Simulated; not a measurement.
# Te2Pd monolayer (1T) under uniaxial strain along the armchair direction, normal to a, with the width clamped

Aim: how do the optical modes of Te2Pd monolayer (1T) shift and split under this strain?

Main program and level: unnamed code; DFT PBEsol, scalar-relativistic, plane waves, PAW; PAW set soft_1.

### 1. The structure

The cell holds 3 atoms: 1 Pd and 2 Te. Its edges and angles: a = 3.880 Å, b = 3.880 Å, c = 30.424 Å, α = 90.0°, β = 90.0°, γ = 120.0°. Vacuum lies along c. The height across the vacuum is the one that the program set for its solve, not the one typed.

### 2. A rough relaxation first

A rough relaxation comes first, because large forces or stress need no tight tolerances yet. The program lengthens the typed cell of 20.0 Å along the normal to 30.4 Å, as its cut-off of the electrostatics needs, and moves no atom.

File input.yaml:

```yaml
crystal:
  lattice:
    - [3.88, 0.0, 0.0]
    - [-1.94, 3.36018, 0.0]
    - [0.0, 0.0, 20.0]
  atoms:
    - { symbol: Pd, position: [0.0, 0.0, 0.5] }
    - { symbol: Te, position: [0.333333, 0.666667, 0.5828] }
    - { symbol: Te, position: [0.666667, 0.333333, 0.4172] }
  periodic: [true, true, false]
kpoints:
  mp_grid: { grid: [6, 6, 1] }
hamiltonian:
  xc: pbesol
  pseudopotentials: { kind: paw, paw: { folder: soft_1 }, xc_functional: pbe }
scf:
  occupations: { method: gaussian, width: 0.1 }
output:
  forces: true
  stress: true
  eigenvalues: true
relax:
  adjacent_minimum: "off"
  f_tol: 0.05
  max_steps: 80
  cell: { stress_2d_tol: 0.02 }
```

Started as:

```bash
dft run input.yaml --threads 4 --pin off --max-ram 16384MiB --backend cpu --events-out ev --progress --plain --runs-dir out
```

Numbers of over 12 decimals in the logs are rounded to 6 here.

Output:

```text
[...]
F+E_penalty+E_count = -20710.51499151 eV   max|allowed force component| = 1.364e-2 eV/Å   (the final SCF, on the basis selected at the relaxed cell)
  cell:  # Å, volume = 416.2118 Å³
    - [3.974511, 0.0, 0]
    - [-1.987255, 3.442027, 0]
    - [0, 0, 30.424]
  atoms:
    - { symbol: Pd, position: [0, 0, 0.328688] }
    - { symbol: Te, position: [0.333333, 0.666667, 0.373285] }
    - { symbol: Te, position: [0.666667, 0.333333, 0.284090] }
[key lines of the parts left out:]
SCF converged after 8 iterations
Free energy (F): -20710.514992 eV
Fermi energy:    -4.415271 eV
P = ½ c Tr σ = -0.0110 N/m
```

The job ended after 4.3 s (4 threads of AMD EPYC 9R45, shared host; peak memory 0.77 GiB; 15 s of CPU time).

Step by step:

```tsv
step	energy less that of the first step (eV)	largest force component (eV/Å)	volume (Å³)
1	0.0000	1.3732	396.65
2	-0.3676	0.1611	390.10
3	-0.4131	0.2445	407.89
4	-0.4238	0.0138	416.21
5*	-0.4247	0.0136	416.21
```

Relaxation steps marked * repeat the geometry before them on a plane-wave basis chosen anew for their cell, so energy and pressure can jump there.

The run keeps the 12 symmetry operations that it works with, so distortions that break them were not tested.

```tsv
cell as run	before	after	change
a (Å)	3.880	3.975	+2.4 %
b (Å)	3.880	3.975	+2.4 %
```

The atoms that moved most (Å, along periodic axes as changes of fractional coordinates times the final cell, across vacuum about the mean position):

```tsv
atom	dx	dy	dz	length
Te2	0.000	0.000	-0.299	0.299
Te3	0.000	0.000	0.299	0.299
```

The relaxed structure:

```xyz
3
Lattice="3.9745 0.0000 0.0000 -1.9873 3.4420 0.0000 0.0000 0.0000 30.4240" Properties=species:S:1:pos:R:3
Pd    0.0000    0.0000   10.0000
Te    0.0000    2.2947   11.3568
Te    1.9873    1.1473    8.6432
```

Numbers from this step:

```
gap on the k-mesh : 0.4778 eV
area per atom     : 4.56 Å²
```

The relaxation ends with a largest force component of 0.014 eV/Å.

### 3. Bringing the structure to rest

Harmonic phonons are second derivatives at a point where the forces vanish, and they are wanted at zero stress, so atoms and cell are relaxed first.

File input.yaml:

```yaml
crystal:
  lattice:
    - [3.9745109895, 0.0, 0.0]
    - [-1.9872554947, 3.4420274845, 0.0]
    - [0.0, 0.0, 30.424]
  atoms:
    - { symbol: Pd, position: [0.0, 0.0, 0.328687878] }
    - { symbol: Te, position: [0.3333333333, 0.6666666667, 0.3732854572] }
    - { symbol: Te, position: [0.6666666667, 0.3333333333, 0.2840902988] }
  periodic: [true, true, false]
kpoints:
  mp_grid: { grid: [12, 12, 1] }
hamiltonian:
  xc: pbesol
  pseudopotentials: { kind: paw, paw: { folder: soft_1 }, xc_functional: pbe }
scf:
  occupations: { method: gaussian, width: 0.02 }
output:
  forces: true
  stress: true
  eigenvalues: true
  write_density: true
  write_potential: true
  elf: true
  volumetric_format: npy
relax:
  adjacent_minimum: "off"
  f_tol: 0.005
  max_steps: 80
  cell: { stress_2d_tol: 0.02 }
```

Output:

```text
[...]
Crystal: 3 atoms, lattice volume = 416.212 Å³
Basis set: ecut = 420 eV, 8213 PW (Γ), exchange–correlation on 54×54×432 points (8 copies of the dense FFT grid, shifted against one another)
Bands: 30, of which v1, the nominal top of the filled ones, is band 25 counted from 1 (24 counted from 0)
Symmetry: 12 space group operations
[...]
k-points: 19 of 144
[...]
SCF iter   1: F=—  HF=-20714.156560 eV  |F-HF|=—  |Δ(HF+E_count)|=         —  Δρ=6.43e-2  dr2=2.59e1  ethr=3.10e-3  ⟨swp⟩=19.1  Hψ=4534  notcnv=0
[...]
SCF iter  10: F=-20710.536644 eV  HF=-20710.536644 eV  |F-HF|=7.16e-8  |Δ(HF+E_count)|=   2.92e-7  Δρ=2.90e-6  dr2=8.30e-8  ethr=2.00e-10  ⟨swp⟩=27.0  Hψ=6521  notcnv=0
SCF 1 converged in 10 iterations: F = -20710.536644 eV  dr2 = 8.30e-8
[...]
relax step   1: F+E_penalty+E_count = -20710.53664435 eV  Δ(F+E_penalty+E_count) = +0.000e0 eV  max|allowed force component| = 2.782e-2 eV/Å  Δτ_max = 0.0000 Å  P = -0.103 N/m  Ω = 416.212 Å³  fix = [c, alpha, beta]  reactions: c -0.000 N/m  (10 SCF iters, dr2 threshold 1.00e-7 eV, accepted)
Crystal: 3 atoms, lattice volume = 414.261 Å³
Basis set: ecut = 420 eV, 8201 PW (Γ), exchange–correlation on 54×54×432 points (8 copies of the dense FFT grid, shifted against one another)
[...]
SCF iter   6: F=-20710.536568 eV  HF=-20710.536568 eV  |F-HF|=1.62e-8  |Δ(HF+E_count)|=   4.59e-8  Δρ=2.57e-6  dr2=3.24e-8  ethr=9.68e-11  ⟨swp⟩=18.5  Hψ=5587  notcnv=0
SCF 2 converged in 6 iterations: F = -20710.536568 eV  dr2 = 3.24e-8
relax step   2: F+E_penalty+E_count = -20710.53656834 eV  Δ(F+E_penalty+E_count) = +7.601e-5 eV  max|allowed force component| = 7.660e-2 eV/Å  Δτ_max = 0.0165 Å  P = -0.219 N/m  Ω = 414.261 Å³  energy of the carried Pulay correction = +8.719e-5 eV  fix = [c, alpha, beta]  (6 SCF iters, dr2 threshold 4.84e-8 eV, rejected (line search))
Crystal: 3 atoms, lattice volume = 414.678 Å³
[...]
SCF iter  10: F=-20710.537143 eV  HF=-20710.537143 eV  |F-HF|=1.46e-11  |Δ(HF+E_count)|=  1.82e-11  Δρ=5.59e-9  dr2=1.16e-13  ethr=1.00e-12  ⟨swp⟩=11.2  Hψ=3609  notcnv=0
SCF 3 converged in 10 iterations: F = -20710.537143 eV  dr2 = 1.16e-13
relax step   3: F+E_penalty+E_count = -20710.53714309 eV  Δ(F+E_penalty+E_count) = -4.987e-4 eV  max|allowed force component| = 9.212e-3 eV/Å  Δτ_max = 0.0081 Å  P = -0.075 N/m  Ω = 414.678 Å³  energy of the carried Pulay correction = +6.855e-5 eV  fix = [c, alpha, beta]  reactions: c -0.000 N/m  (10 SCF iters, accepted)
[...]
relax step   4: F+E_penalty+E_count = -20710.53720485 eV  Δ(F+E_penalty+E_count) = -6.177e-5 eV  max|allowed force component| = 2.763e-4 eV/Å  Δτ_max = 0.0004 Å  P = -0.010 N/m  Ω = 414.179 Å³  energy of the carried Pulay correction = +9.090e-5 eV  fix = [c, alpha, beta]  reactions: c -0.000 N/m  (5 SCF iters, dr2 threshold 8.64e-9 eV, accepted)
[...]
SCF iter   1: F=—  HF=-20710.537030 eV  |F-HF|=—  |Δ(HF+E_count)|=         —  Δρ=7.31e-6  dr2=1.72e-7  ethr=2.26e-6  ⟨swp⟩=5.5  Hψ=6620  notcnv=0
eigensolver tolerance schedule: the retry pair's looser diagonalisation over-reported the residual by 6545.22 of it (diagonalisation noise at an unbounded share of the residual, at the tolerance the schedule requests for it); recorded, not acted on — ethr = c·dr2/N_el stays at c = 1.0e-1
[...]
SCF iter   2: F=—  HF=-20710.537118 eV  |F-HF|=—  |Δ(HF+E_count)|=   8.75e-5  Δρ=5.46e-6  dr2=1.98e-7  ethr=3.45e-10  ⟨swp⟩=5.7  Hψ=2068  notcnv=0
[...]
SCF iter   9: F=-20710.537118 eV  HF=-20710.537118 eV  |F-HF|=1.42e-10  |Δ(HF+E_count)|=  2.91e-11  Δρ=2.22e-8  dr2=1.56e-12  ethr=1.00e-12  ⟨swp⟩=11.5  Hψ=4068  notcnv=0
SCF 5 converged in 9 iterations: F = -20710.537118 eV  dr2 = 1.56e-12
relax step   5: F+E_penalty+E_count = -20710.53711782 eV  Δ(F+E_penalty+E_count) = +8.703e-5 eV  max|allowed force component| = 2.595e-4 eV/Å  Δτ_max = 0.0000 Å  P = -0.009 N/m  Ω = 414.179 Å³  fix = [c, alpha, beta]  reactions: c -0.000 N/m  stress off target by 9.43e-3 N/m on what of the cell is left free  SCF on the basis re-selected at this cell (its energy is not comparable with the rows above)  (9 SCF iters)
basis re-selected at this cell: Δ(F+E_penalty+E_count) = +8.703e-5 eV, ΔP = +0.000 N/m vs the last step (what re-selecting the basis moved, of the pressure what is left beyond the Pulay correction that the steps carried, after the strain that the cell walked since its last selection, with what the two solves' SCF thresholds leave and, on support functions, any second-order correction that the steps lacked; it is no m [...]
SCF converged after 9 iterations
Free energy (F): -20710.537118 eV
[...]
Internal energy: -20710.537118 eV  (E = F + TS)
E sigma→0 (E₀):  -20710.537118 eV
Fermi energy:    -4.468815 eV
[...]
--- Forces (eV/Å), atoms counted from 1 ---
  atom   1  Pd     0.00000000     0.00000000     0.00000000
  atom   2  Te    -0.00000000     0.00000000    -0.00025946
  atom   3  Te     0.00000000     0.00000000     0.00025946
  max |Σ_I F_I| component: 2.31e-18 eV/Å
--- 2D stress c σ (N/m, compression-positive) ---
       -0.009434      -0.000000      -0.000000
       -0.000000      -0.009434      -0.000000
       -0.000000      -0.000000      -0.000000
  P = ½ c Tr σ = -0.0094 N/m
--- Band table (eV; the first three rows and the last of 19) ---
  k-point 0: bands = [... 21 lower, -6.6768, -5.3683, -4.5898, -4.5898, -2.8311, -2.8311, -0.6737 (-0.6748°), -0.6296, ... 1 higher]
  k-point 1: bands = [... 21 lower, -6.7490, -5.2638, -4.9404, -4.6980, -3.2984, -2.9040, -0.5251 (-0.5266°), -0.3960, ... 1 higher]
  k-point 2: bands = [... 21 lower, -6.9896, -5.6773, -5.0278, -4.9585, -4.1274, -3.0181, -0.2292 (-0.2309°), -0.1101, ... 1 higher]
  k-point 18: bands = [... 21 lower, -8.0442, -7.2099, -6.7149, -6.7149, -4.0349, -4.0349, 0.4066, 1.8752, ... 1 higher]
  ° read free of the cell's end (the report's vacuum.weakly_bound_levels)
--- Relaxed structure (4 steps of the walk, 3 accepted, 1 SCFs on fresh bases) ---
[...]
cell:  # Å, volume = 414.1787 Å³
    - [3.964792, -2.879691130917484e-11, 0]
    - [-1.982396, 3.433610, 0]
    - [0, 0, 30.424]
  atoms:
    - { symbol: Pd, position: [0, 0, 0.328688] }
    - { symbol: Te, position: [0.333333, 0.666667, 0.373565] }
    - { symbol: Te, position: [0.666667, 0.333333, 0.283811] }
```

It took 8.9 s on 4 threads; peak memory 0.88 GiB; 33 s of CPU time.

Relaxation path:

```tsv
step	energy less that of the first step (eV)	largest force component (eV/Å)	volume (Å³)
1	0.0000	0.0278	416.21
2	0.0001	0.0766	414.26
3	-0.0005	0.0092	414.68
4	-0.0006	0.0003	414.18
5*	-0.0005	0.0003	414.18
```

Relaxation steps marked * repeat the geometry before them on a plane-wave basis chosen anew for their cell, so energy and pressure can jump there. Relaxation step 2 was tried and not accepted.

The run keeps the 12 symmetry operations that it works with, so distortions that break them were not tested.

```tsv
cell as run	before	after	change
a (Å)	3.975	3.965	-0.2 %
b (Å)	3.975	3.965	-0.2 %
```

Final coordinates:

```cif
data_structure
_symmetry_space_group_name_H-M 'P 1'
_symmetry_Int_Tables_number 1
_cell_length_a 3.9648
_cell_length_b 3.9648
_cell_length_c 30.4240
_cell_angle_alpha 90.000
_cell_angle_beta 90.000
_cell_angle_gamma 120.000
_cell_volume 414.18
loop_
_atom_site_label
_atom_site_type_symbol
_atom_site_fract_x
_atom_site_fract_y
_atom_site_fract_z
_atom_site_occupancy
Pd1 Pd 0.00000 0.00000 0.32869 1
Te2 Te 0.33333 0.66667 0.37356 1
Te3 Te 0.66667 0.33333 0.28381 1
```

This step gave:

```
gap on the k-mesh : 0.2437 eV
area per atom     : 4.538 Å²
```

Valence density in the ac plane at fractional y = 0.000, with atoms of Pd within 0.2 Å of it. It is the smooth field of the valence electrons, not physical close to the nuclei.

Ten steps, logarithmic in the rise over the least value, from '_' (0.00 × 1e0 e/Å³) to '@' (7.12 × 1e0 e/Å³), each cell a mean:
```
____________________________
____________________________
____________________________
____________________________
____________________________
____________________________
____________________________
____________________________
____________________________
____________________________
____________________________
____________________________
____________________________
____________________________
........::::----::::::......
@@%%##==--------------++##@@
@@@@##++--------------++%%@@
......::::::------::::......
____________________________
____________________________
____________________________
____________________________
____________________________
____________________________
```
Columns run along a (4.0 Å), rows up along c (30.4 Å). Atoms in or near the plane, at fractional coordinates: Pd at (0.00, 0.33).

Electrostatic potential energy in the ac plane at fractional y = 0.000, with atoms of Pd within 0.2 Å of it. With pseudopotentials it is smooth inside the atoms' cores, unlike the true potential.

Ten even steps from '_' (-11 eV) to '@' (0 eV), each cell a mean:
```
@@@@@@@@@@@@@@@@@@@@@@@@@@@@
@@@@@@@@@@@@@@@@@@@@@@@@@@@@
@@@@@@@@@@@@@@@@@@@@@@@@@@@@
@@@@@@@@@@@@@@@@@@@@@@@@@@@@
@@@@@@@@@@@@@@@@@@@@@@@@@@@@
@@@@@@@@@@@@@@@@@@@@@@@@@@@@
@@@@@@@@@@@@@@@@@@@@@@@@@@@@
@@@@@@@@@@@@@@@@@@@@@@@@@@@@
@@@@@@@@@@@@@@@@@@@@@@@@@@@@
@@@@@@@@@@@@@@@@@@@@@@@@@@@@
@@@@@@@@@@@@@@@@@@@@@@@@@@@@
@@@@@@@@@@@@@@@@@@@@@@@@@@@@
@@@@@@@@@@@@@@@@@@@@@@@@@@@@
@@@@@@@@@@@@@@@@@@@@@@@@@@@@
@@%%%%%%**++----==++##%%%%%%
____..::======--==++--::..__
______::==++======++--..____
%%%%%%##**==--::--++##%%%%%%
@@@@@@@@@@@@@@@@@@@@@@@@@@@@
@@@@@@@@@@@@@@@@@@@@@@@@@@@@
@@@@@@@@@@@@@@@@@@@@@@@@@@@@
@@@@@@@@@@@@@@@@@@@@@@@@@@@@
@@@@@@@@@@@@@@@@@@@@@@@@@@@@
@@@@@@@@@@@@@@@@@@@@@@@@@@@@
```
Columns run along a (4.0 Å; values clipped at the 3rd and 97th percentile), rows up along c (30.4 Å). Atoms in or near the plane, at fractional coordinates: Pd at (0.00, 0.33).

ELF in the ac plane at fractional y = 0.000, with atoms of Pd within 0.2 Å of it. It is the smooth field of the valence electrons, not physical close to the nuclei.

Ten even steps from '0' (0.00) to '9' (0.63), each cell a mean:
```
00000000000000
00000000000000
00000000000000
00000000000000
00000000000000
00000000000000
00000000000000
00000000000000
00000000000000
00000000000000
00000000000000
00000000000000
00000000000000
00002455531000
11247999986421
55545666665455
55545666655555
11247999986421
00012456532000
00000000000000
00000000000000
00000000000000
00000000000000
00000000000000
```
Columns run along a (4.0 Å), rows up along c (30.4 Å). Atoms in or near the plane, at fractional coordinates: Pd at (0.00, 0.33).

[end of part 1 of 3]

[Logs are printed without paths, hosts, clocks, repeated set-up lines and the standing remarks that a program may print on its own settings, such as how far it seeks lower states.]

[Hosts, paths, dates, database ids (printed as entryN), source tags and the programs' standing remarks are cut or masked in the printed files.]
